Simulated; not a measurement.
# Band extrema and thermoelectric coefficients of Cd3HgTe4 (ordered alloy, x = 0.75, cubic ordering, run in its primitive cell, cell built by hand)

Wanted: the gap, valleys, effective masses and constant-relaxation-time transport of Cd3HgTe4 (ordered alloy, x = 0.75, cubic ordering, run in its primitive cell, cell built by hand).

Calculated with an electronic-structure code; DFT r2SCAN, scalar-relativistic, plane waves, PAW; PAW set soft_1.

The structure was built from a prototype and need not be the compound's stable phase.

## Step 1: Starting point

Symmetry: P-43m, No. 215, cubic system. The conventional cell has a = 6.477 Å, b = 6.477 Å, c = 6.477 Å, α = 90.00°, β = 90.00°, γ = 90.00°. Cd has 4 Te at 2.80 Å nearest. Hg has 4 Te at 2.80 Å nearest. Te has 3 Cd at 2.80 Å and 1 Hg at 2.80 Å nearest. Farther neighbours and most contacts between anions are not listed.

## Step 2: A first look on a coarse mesh

A coarse mesh with broad smearing shows cheaply whether there is a gap and how far the cell is from rest. The later settings follow from it.

Input file input.yaml:

```yaml
crystal:
  lattice:
    - [6.477, 0.0, 0.0]
    - [0.0, 6.477, 0.0]
    - [0.0, 0.0, 6.477]
  atoms:
    - { symbol: Cd, position: [0.0, 0.0, 0.5] }
    - { symbol: Cd, position: [0.0, 0.5, 0.0] }
    - { symbol: Cd, position: [0.5, 0.0, 0.0] }
    - { symbol: Hg, position: [0.5, 0.5, 0.5] }
    - { symbol: Te, position: [0.25, 0.25, 0.75] }
    - { symbol: Te, position: [0.25, 0.75, 0.25] }
    - { symbol: Te, position: [0.75, 0.25, 0.25] }
    - { symbol: Te, position: [0.75, 0.75, 0.75] }
kpoints:
  mp_grid: { grid: [4, 4, 4] }
hamiltonian:
  xc: r2scan
  pseudopotentials: { kind: paw, paw: { folder: soft_1 } }
scf:
  occupations: { method: gaussian, width: 0.1 }
output:
  forces: true
  stress: true
  eigenvalues: true
```

Run with:

```bash
$ dft run input.yaml --threads 4 --pin off --max-ram 9216MiB --backend cpu --events-out ev --progress --plain --runs-dir out
```

Numbers of over 12 decimals in the logs are rounded to 6 here.

The log of the run:

```text
Engine: dft, aarch64-unknown-linux-gnu
Pseudopotentials: kind: paw
Pseudopotential: Cd, paw, valence charge 20, recommended cutoff 500 eV (meta_gga), soft_1/Cd.paw
Pseudopotential: Hg, paw, valence charge 20, recommended cutoff 500 eV (meta_gga), soft_1/Hg.paw
Pseudopotential: Te, paw, valence charge 16, recommended cutoff 500 eV (meta_gga), soft_1/Te.paw
Functional definition: r2SCAN
  parameter k0 = 0.174
  parameter k1 = 0.065
  parameter a1 = 4.9479
  exchange = r2scan_x(k0 = k0, k1 = k1, a1 = a1)
  correlation = r2scan_c
Crystal: 8 atoms, lattice volume = 271.720 Å³
Basis set: ecut = 500 eV, 6931 PW (Γ), exchange–correlation on 192×192×192 points (64 copies of the dense FFT grid, shifted against one another)
Bands: 87, of which v1, the nominal top of the filled ones, is band 72 counted from 1 (71 counted from 0)
Symmetry: 24 space group operations
Space group: P-43m (ITA 215), of the structure as read, at distance tolerance 6.5e-5 Å
k-points: 10 of 64 (time reversal used)
Non-local potential: Cd, projectors of the file, l = 0: 3, l = 1: 2, l = 2: 2, l = 3: 1
Non-local potential: Hg, projectors of the file, l = 0: 3, l = 1: 2, l = 2: 2, l = 3: 1
Non-local potential: Te, projectors of the file, l = 0: 2, l = 1: 2, l = 2: 2, l = 3: 1
PAW form: soft (Blöchl's): semilocal exchange-correlation on the pseudo side does not see the compensation charge
PAW frozen core: Cd, regenerated for the run's functional (the file was generated under x = pbe(κ = 0.804, μ = 0.219515), c = pbe(β = 0.066725))
PAW frozen core: Hg, regenerated for the run's functional (the file was generated under x = pbe(κ = 0.804, μ = 0.219515), c = pbe(β = 0.066725))
PAW frozen core: Te, regenerated for the run's functional (the file was generated under x = pbe(κ = 0.804, μ = 0.219515), c = pbe(β = 0.066725))
PAW one-centre angular grid: Cd, 590 points (default); XC on 160 Gauss nodes
PAW one-centre angular grid: Hg, 590 points (default); XC on 160 Gauss nodes
PAW one-centre angular grid: Te, 590 points (default); XC on 160 Gauss nodes
Initial density: superposition of atomic densities (chi_scale 0.1, normalization cell, long waves kept (reshape's long-wave potential 0.04 eV rms))
Initial wavefunctions: pseudopotential atomic-orbital guess
Functional: x = r2scan, c = r2scan; τ floored in thin density (d = 2e-4 eV/Å³)
iter 1 solved again at ethr=2.54e-3 eV; its pass at ethr=3.10e-3 eV (dr2=3.66e0 eV) is discarded
SCF iter   1: F=—  HF=-66618.250123 eV  |F-HF|=—  |Δ(HF+E_count)|=         —  Δρ=2.89e-2  dr2=3.68e0  dr2_τ=1.07e-1  ethr=2.54e-3  ⟨swp⟩=1.8  Hψ=4720  notcnv=0
preconditioner: auto → Resta (q_TF=auto, 2.454 Å⁻¹)  ε∞=3.6  [insulator: Δε(μ)=0.619 eV  Ē_g=11.763 eV  σ=0.100 eV  W_gap=1.00  n_scr=80 (ndim 8)  ℏωp=19.1 eV  f_vac=0.160  D(μ)=0.00/eV (n_scr^D=0)  ε∞_Penn≈3.6]
SCF iter   2: F=—  HF=-66617.668673 eV  |F-HF|=—  |Δ(HF+E_count)|=   5.81e-1  Δρ=1.23e-2  dr2=4.49e-1  dr2_τ=3.97e-2  ethr=2.54e-3  ⟨swp⟩=3.9  Hψ=1386  notcnv=0
SCF iter   3: F=—  HF=-66617.709369 eV  |F-HF|=—  |Δ(HF+E_count)|=   4.07e-2  Δρ=4.86e-3  dr2=5.66e-2  dr2_τ=2.35e-3  ethr=3.12e-4  ⟨swp⟩=2.4  Hψ=1105  notcnv=0  defer=92
SCF iter   4: F=—  HF=-66617.726185 eV  |F-HF|=—  |Δ(HF+E_count)|=   1.68e-2  Δρ=9.26e-4  dr2=2.56e-3  dr2_τ=1.64e-4  ethr=3.93e-5  ⟨swp⟩=2.0  Hψ=1146  notcnv=0  defer=52
automatic band count: iteration 4 solves 83 bands in place of 87: the levels show a gap, and the empty bands left out lie too high to hold charge; the band table lists the bands solved (type scf.n_extra_bands for more)
SCF iter   5: F=—  HF=-66617.727092 eV  |F-HF|=—  |Δ(HF+E_count)|=   9.06e-4  Δρ=2.51e-4  dr2=2.09e-4  dr2_τ=1.61e-5  ethr=1.78e-6  ⟨swp⟩=2.0  Hψ=1511  notcnv=0  defer=52
SCF iter   6: F=—  HF=-66617.727206 eV  |F-HF|=—  |Δ(HF+E_count)|=   1.14e-4  Δρ=8.90e-5  dr2=3.05e-5  dr2_τ=1.21e-6  ethr=1.45e-7  ⟨swp⟩=2.0  Hψ=1384  notcnv=0  defer=52
SCF iter   7: F=—  HF=-66617.727453 eV  |F-HF|=—  |Δ(HF+E_count)|=   2.48e-4  Δρ=4.26e-5  dr2=4.31e-6  dr2_τ=2.10e-7  ethr=2.12e-8  ⟨swp⟩=2.0  Hψ=1471  notcnv=0  defer=52
SCF iter   8: F=—  HF=-66617.727454 eV  |F-HF|=—  |Δ(HF+E_count)|=   6.63e-7  Δρ=9.28e-6  dr2=2.75e-7  dr2_τ=2.63e-8  ethr=3.00e-9  ⟨swp⟩=2.0  Hψ=1458  notcnv=0  defer=52
SCF iter   9: F=-66617.727454 eV  HF=-66617.727454 eV  |F-HF|=2.04e-10  |Δ(HF+E_count)|=   1.39e-7  Δρ=2.97e-6  dr2=2.79e-8  dr2_τ=8.27e-10  ethr=6.94e-11  ⟨swp⟩=13.0  Hψ=3812  notcnv=0
SCF 1 converged in 9 iterations: F = -66617.727454 eV  dr2 = 2.79e-8
  greatest PAW one-centre occupation: 1.002 electrons in one spin orbital (limit 2), on the Cd atom at site 2 (counted from 0), in its partial waves of l = 0
SCF converged after 9 iterations
Free energy (F): -66617.727454 eV
Harris-Foulkes:  -66617.727454 eV  (|F-HF|=2.04e-10)
Internal energy: -66617.727454 eV  (E = F + TS)
E sigma→0 (E₀):  -66617.727454 eV
Fermi energy:    7.929084 eV
--- Per-component energies (eV) ---
  E_band       = -3289.254756
  E_kinetic    = 2585.651090
  E_local      = -22594.047273  (includes V_loc(G=0)·N_el)
  E_nonlocal   = 713.974159
  E_hartree    = 10565.767845
  E_xc         = -1094.268947
  E_vxc        = -1356.414431  (∫ρ·V_xc dr)
  E_paw        = -41138.755479  (= ΣΔE_a)
  E_vpaw       = -3859.539411  (= ΣTr[D̂ρ^β])
  E_aug_tail   = 0.000023  (compensation charges beyond the density's cutoff)
  E_vtau       = 89.567558  (kinetic-family band-sum trace: ∫τ·v_τ [+ j·A + Jᵃ·Aᵃ] dr)
  E_ewald      = -15655.344993
  E_core_change = -0.703880  (= ΣΔE_core)
  E_smearing   = -0.000000  (= −TS)
  E_closure    = -0.000000  (closes the sum)
  Σ components = -66617.727454   (vs F -66617.727454, Δ=0.00e0)
--- Forces (eV/Å), atoms counted from 1 ---
  atom   1  Cd    -0.00000000     0.00000000     0.00000000
  atom   2  Cd    -0.00000000    -0.00000000    -0.00000000
  atom   3  Cd    -0.00000000     0.00000000     0.00000000
  atom   4  Hg    -0.00000000    -0.00000000    -0.00000000
  atom   5  Te    -0.03942452    -0.03942452     0.03942452
  atom   6  Te    -0.03942452     0.03942452    -0.03942452
  atom   7  Te     0.03942452    -0.03942452    -0.03942452
  atom   8  Te     0.03942452     0.03942452     0.03942452
  max |Σ_I F_I| component: 2.78e-17 eV/Å
--- Stress (GPa, compression-positive) ---
        1.731027       0.000000       0.000000
       -0.000000       1.731027      -0.000000
        0.000000      -0.000000       1.731027
  P = ⅓ Tr σ = 1.7310 GPa (17.310 kbar)
--- Band table (eV; the first three rows and the last of 10) ---
  k-point 0: bands = [... 68 lower, 5.5290, 7.5240, 7.5240, 7.5240, 8.3207, 9.9236, 10.3789, 10.3789, ... 7 higher]
  k-point 1: bands = [... 68 lower, 5.7336, 6.2493, 7.1260, 7.1260, 9.5383, 10.2713, 10.6671, 10.9765, ... 7 higher]
  k-point 2: bands = [... 68 lower, 6.2798, 6.2798, 6.4320, 6.4320, 10.2114, 10.7289, 11.1042, 11.1452, ... 7 higher]
  k-point 9: bands = [... 68 lower, 6.6510, 6.7765, 6.7765, 6.7765, 8.7629, 9.6706, 9.6706, 9.6706, ... 7 higher]
```

Wall time 13 s (4 threads of Arm Neoverse V1, shared host); peak memory 1.3 GiB.

This step gave:

```
free energy                         : -66617.7275 eV
pressure                            : 1.731 GPa
energy per atom                     : -8327.2159 eV
volume per atom                     : 33.97 Å³/atom
VBM k                               : 0, 0, 0
CBM k                               : 0, 0, 0
gap on the ground-state mesh        : 0.7967 eV
direct gap on the ground-state mesh : 0.7967 eV
```

The cell starts compressed (1.7 GPa), and the mesh shows a gap of 0.80 eV.

## Step 3: Relaxing the structure

Band edges move by tens of meV for each per cent of volume, so cell and ions are relaxed before anything is read from the bands.

Edit input.yaml of step 2 so:

```diff
@@ -20,3 +20,3 @@
 scf:
-  occupations: { method: gaussian, width: 0.1 }
+  occupations: { method: gaussian, width: 0.02 }
 output:
@@ -25 +25,6 @@
   eigenvalues: true
+relax:
+  adjacent_minimum: "off"
+  f_tol: 0.005
+  max_steps: 80
+  cell: { stress_tol: 0.05 }
```

The log of the run:

```text
[...]
Crystal: 8 atoms, lattice volume = 271.720 Å³
Basis set: ecut = 500 eV, 6931 PW (Γ), exchange–correlation on 192×192×192 points (64 copies of the dense FFT grid, shifted against one another)
Bands: 87, of which v1, the nominal top of the filled ones, is band 72 counted from 1 (71 counted from 0)
Symmetry: 24 space group operations
[...]
k-points: 10 of 64 (time reversal used)
[...]
SCF iter   9: F=-66617.727454 eV  HF=-66617.727454 eV  |F-HF|=1.21e-9  |Δ(HF+E_count)|=   1.39e-7  Δρ=2.95e-6  dr2=2.78e-8  dr2_τ=7.96e-10  ethr=6.94e-11  ⟨swp⟩=15.6  Hψ=4906  notcnv=0
SCF 1 converged in 9 iterations: F = -66617.727454 eV  dr2 = 2.78e-8
[...]
relax step   1: F+E_penalty+E_count = -66617.72745423 eV  Δ(F+E_penalty+E_count) = +0.000e0 eV  max|allowed force component| = 3.942e-2 eV/Å  Δτ_max = 0.0000 Å  P = +1.731 GPa  Ω = 271.720 Å³  (9 SCF iters, dr2 threshold 1.00e-7 eV, accepted)
Crystal: 8 atoms, lattice volume = 292.377 Å³
Basis set: ecut = 500 eV, 7441 PW (Γ), exchange–correlation on 192×192×192 points (64 copies of the dense FFT grid, shifted against one another)
[...]
SCF iter   7: F=-66617.735791 eV  HF=-66617.735791 eV  |F-HF|=7.34e-8  |Δ(HF+E_count)|=   8.80e-7  Δρ=1.46e-5  dr2=6.42e-7  dr2_τ=6.11e-9  ethr=5.56e-10  ⟨swp⟩=12.5  Hψ=4422  notcnv=0
SCF 2 converged in 7 iterations: F = -66617.735791 eV  dr2 = 6.42e-7
[...]
relax step   2: F+E_penalty+E_count = -66617.73579065 eV  Δ(F+E_penalty+E_count) = -8.336e-3 eV  max|allowed force component| = 5.738e-2 eV/Å  Δτ_max = 0.0226 Å  P = -1.268 GPa  Ω = 292.377 Å³  energy of the carried Pulay correction = -5.523e-3 eV  (7 SCF iters, dr2 threshold 8.00e-7 eV, accepted)
Crystal: 8 atoms, lattice volume = 283.302 Å³
Basis set: ecut = 500 eV, 7123 PW (Γ), exchange–correlation on 192×192×192 points (64 copies of the dense FFT grid, shifted against one another)
[...]
SCF iter   6: F=-66617.781340 eV  HF=-66617.781340 eV  |F-HF|=5.04e-8  |Δ(HF+E_count)|=   2.15e-6  Δρ=9.32e-6  dr2=2.79e-7  dr2_τ=1.31e-8  ethr=5.56e-10  ⟨swp⟩=10.3  Hψ=4102  notcnv=0
SCF 3 converged in 6 iterations: F = -66617.781340 eV  dr2 = 2.79e-7
relax step   3: F+E_penalty+E_count = -66617.78133968 eV  Δ(F+E_penalty+E_count) = -4.555e-2 eV  max|allowed force component| = 2.522e-3 eV/Å  Δτ_max = 0.0143 Å  P = -0.108 GPa  Ω = 283.302 Å³  energy of the carried Pulay correction = -3.147e-3 eV  (6 SCF iters, dr2 threshold 8.00e-7 eV, accepted)
[...]
relax step   4: F+E_penalty+E_count = -66617.78181918 eV  Δ(F+E_penalty+E_count) = -4.795e-4 eV  max|allowed force component| = 5.312e-5 eV/Å  Δτ_max = 0.0006 Å  P = +0.008 GPa  Ω = 282.481 Å³  energy of the carried Pulay correction = -2.928e-3 eV  (6 SCF iters, dr2 threshold 2.91e-8 eV, accepted)
[...]
SCF iter   6: F=-66617.784809 eV  HF=-66617.784809 eV  |F-HF|=0.00e0  |Δ(HF+E_count)|=  4.07e-10  Δρ=6.23e-8  dr2=1.01e-11  dr2_τ=2.32e-12  ethr=1.00e-12  ⟨swp⟩=6.7  Hψ=3128  notcnv=0
SCF 5 converged in 6 iterations: F = -66617.784809 eV  dr2 = 1.01e-11
relax step   5: F+E_penalty+E_count = -66617.78480907 eV  Δ(F+E_penalty+E_count) = -2.990e-3 eV  max|allowed force component| = 5.044e-5 eV/Å  Δτ_max = 0.0000 Å  P = +0.013 GPa  Ω = 282.481 Å³  stress off target by 1.27e-2 GPa  SCF on the basis re-selected at this cell (its energy is not comparable with the rows above)  (6 SCF iters)
basis re-selected at this cell: Δ(F+E_penalty+E_count) = -2.990e-3 eV, ΔP = +0.004 GPa vs the last step (what re-selecting the basis moved, of the pressure what is left beyond the Pulay correction that the steps carried, after the strain that the cell walked since its last selection, with what the two solves' SCF thresholds leave and, on support functions, any second-order correction that the steps lacked; it is no m [...]
SCF converged after 6 iterations
Free energy (F): -66617.784809 eV
[...]
Internal energy: -66617.784809 eV  (E = F + TS)
E sigma→0 (E₀):  -66617.784809 eV
Fermi energy:    7.302852 eV
[...]
--- Forces (eV/Å), atoms counted from 1 ---
  atom   1  Cd     0.00000000     0.00000000    -0.00000000
  atom   2  Cd     0.00000000     0.00000000    -0.00000000
  atom   3  Cd     0.00000000     0.00000000     0.00000000
  atom   4  Hg     0.00000000     0.00000000    -0.00000000
  atom   5  Te     0.00005044     0.00005044    -0.00005044
  atom   6  Te     0.00005044    -0.00005044     0.00005044
  atom   7  Te    -0.00005044     0.00005044     0.00005044
  atom   8  Te    -0.00005044    -0.00005044    -0.00005044
  max |Σ_I F_I| component: 2.14e-17 eV/Å
--- Stress (GPa, compression-positive) ---
        0.012738      -0.000000       0.000000
       -0.000000       0.012738       0.000000
        0.000000       0.000000       0.012738
  P = ⅓ Tr σ = 0.0127 GPa (0.127 kbar)
--- Band table (eV; the first three rows and the last of 10) ---
  k-point 0: bands = [... 68 lower, 5.1123, 6.9610, 6.9610, 6.9610, 7.6440, 9.3352, 9.9037, 9.9037, ... 11 higher]
  k-point 1: bands = [... 68 lower, 5.3001, 5.6992, 6.5963, 6.5963, 8.8631, 9.6949, 10.1348, 10.4008, ... 11 higher]
  k-point 2: bands = [... 68 lower, 5.8125, 5.8125, 5.9505, 5.9505, 9.5628, 10.1099, 10.5776, 10.6149, ... 11 higher]
  k-point 9: bands = [... 68 lower, 6.1386, 6.2785, 6.2785, 6.2785, 8.1533, 9.0768, 9.0768, 9.0768, ... 11 higher]
--- Relaxed structure (4 steps of the walk, 4 accepted, 1 SCFs on fresh bases) ---
  F+E_penalty+E_count = -66617.78480907 eV   max|allowed force component| = 5.044e-5 eV/Å   (the final SCF, on the basis selected at the relaxed cell)
  cell:  # Å, volume = 282.4808 Å³
    - [6.561397, 0, 0]
    - [0, 6.561397, 0]
    - [0, 0, 6.561397]
  atoms:
    - { symbol: Cd, position: [2.0191738004641618e-19, 0, 0.5] }
    - { symbol: Cd, position: [2.0191738004641613e-19, 0.5, 0] }
    - { symbol: Cd, position: [0.5, 0, 0] }
    - { symbol: Hg, position: [0.5, 0.5, 0.5] }
    - { symbol: Te, position: [0.249310, 0.249310, 0.750690] }
    - { symbol: Te, position: [0.249310, 0.750690, 0.249310] }
    - { symbol: Te, position: [0.750690, 0.249310, 0.249310] }
    - { symbol: Te, position: [0.750690, 0.750690, 0.750690] }
```

Elapsed: 66 s, on 4 threads; peak memory 1.3 GiB; 4.2 min of CPU time.

The steps of the relaxation:

| step | energy less that of the first step (eV) | largest force component (eV/Å) | pressure (GPa) | volume (Å³) |
| --- | --- | --- | --- | --- |
| 1 | 0.0000 | 0.0394 | 1.73 | 271.72 |
| 2 | -0.0083 | 0.0574 | -1.27 | 292.38 |
| 3 | -0.0539 | 0.0025 | -0.11 | 283.30 |
| 4 | -0.0544 | 0.0001 | 0.01 | 282.48 |
| 5* | -0.0574 | 0.0001 | 0.01 | 282.48 |

Relaxation steps marked * repeat the geometry before them on a plane-wave basis chosen anew for their cell, so energy and pressure can jump there.

Forces are held to the 24 operations that the run works with; a distortion that breaks them can't arise in this run.

| conventional cell, symmetrised | before | after | change |
| --- | --- | --- | --- |
| a (Å) | 6.477 | 6.561 | +1.3 % |
| b (Å) | 6.477 | 6.561 | +1.3 % |
| c (Å) | 6.477 | 6.561 | +1.3 % |
| volume (Å³/atom) | 33.97 | 35.31 | +4.0 % |

Numbers from this step:

* free energy: -66617.7848 eV
* pressure: 0.01274 GPa
* energy per atom: -8327.2231 eV
* volume per atom: 35.31 Å³/atom
* gap on the ground-state mesh: 0.6830 eV
* direct gap on the ground-state mesh: 0.6830 eV

The relaxation ends with a largest force component of 5.0e-5 eV/Å and a pressure of 0.01 GPa.

## Step 4: Tight relaxation

The runs that follow take small differences, which need a base closer to rest than an ordinary relaxation gives.

Input file input.yaml:

```yaml
crystal:
  lattice:
    - [6.5613970449, 0.0, 0.0]
    - [0.0, 6.5613970449, 0.0]
    - [0.0, 0.0, 6.5613970449]
  atoms:
    - { symbol: Cd, position: [0.0, 0.0, 0.5] }
    - { symbol: Cd, position: [0.0, 0.5, 0.0] }
    - { symbol: Cd, position: [0.5, 0.0, 0.0] }
    - { symbol: Hg, position: [0.5, 0.5, 0.5] }
    - { symbol: Te, position: [0.2493099052, 0.2493099052, 0.7506900948] }
    - { symbol: Te, position: [0.2493099052, 0.7506900948, 0.2493099052] }
    - { symbol: Te, position: [0.7506900948, 0.2493099052, 0.2493099052] }
    - { symbol: Te, position: [0.7506900948, 0.7506900948, 0.7506900948] }
kpoints:
  mp_grid: { grid: [4, 4, 4] }
hamiltonian:
  xc: r2scan
  pseudopotentials: { kind: paw, paw: { folder: soft_1 } }
scf:
  occupations: { method: fixed }
output:
  forces: true
  stress: true
  eigenvalues: true
relax:
  adjacent_minimum: "off"
  f_tol: 0.001
  max_steps: 60
  cell: { stress_tol: 0.01 }
```

The log of the run:

```text
[...]
Crystal: 8 atoms, lattice volume = 282.481 Å³
Basis set: ecut = 500 eV, 7123 PW (Γ), exchange–correlation on 192×192×192 points (64 copies of the dense FFT grid, shifted against one another)
Bands: 87, of which v1, the nominal top of the filled ones, is band 72 counted from 1 (71 counted from 0)
Symmetry: 24 space group operations
[...]
- [6.562601, 0, 0]
    - [0, 6.562601, 0]
    - [0, 0, 6.562601]
  atoms:
    - { symbol: Cd, position: [0, 0, 0.5] }
    - { symbol: Cd, position: [0, 0.5, 0] }
    - { symbol: Cd, position: [0.5, 0, 0] }
    - { symbol: Hg, position: [0.5, 0.5, 0.5] }
    - { symbol: Te, position: [0.249312, 0.249312, 0.750688] }
    - { symbol: Te, position: [0.249312, 0.750688, 0.249312] }
    - { symbol: Te, position: [0.750688, 0.249312, 0.249312] }
    - { symbol: Te, position: [0.750688, 0.750688, 0.750688] }
[key lines of the parts left out:]
SCF converged after 5 iterations
Free energy (F): -66617.784809 eV
Fermi energy:    6.953295 eV
P = ⅓ Tr σ = -0.0094 GPa (-0.094 kbar)
```

Wall time 41 s (4 threads); peak memory 1.3 GiB; 2.6 min of CPU time.

Little changed from the start: no atom moved by 0.005 Å and no cell edge by 0.1 %.

This step gave:

```yaml
pressure: -0.009382 GPa
volume_per_atom: 35.33 Å³/atom
gap_on_the_ground_state_mesh: 0.6814 eV
direct_gap_on_the_ground_state_mesh: 0.6814 eV
```

[end of part 1 of 2]

[Launcher and loader lines and one remark on files are left out of these logs.]

[Logs are printed without paths, hosts, clocks, repeated set-up lines and the standing remarks that a program may print on its own settings, such as how far it seeks lower states.]

[Hosts, paths, dates, database ids (printed as entryN), source tags and the programs' standing remarks are cut or masked in the printed files.]
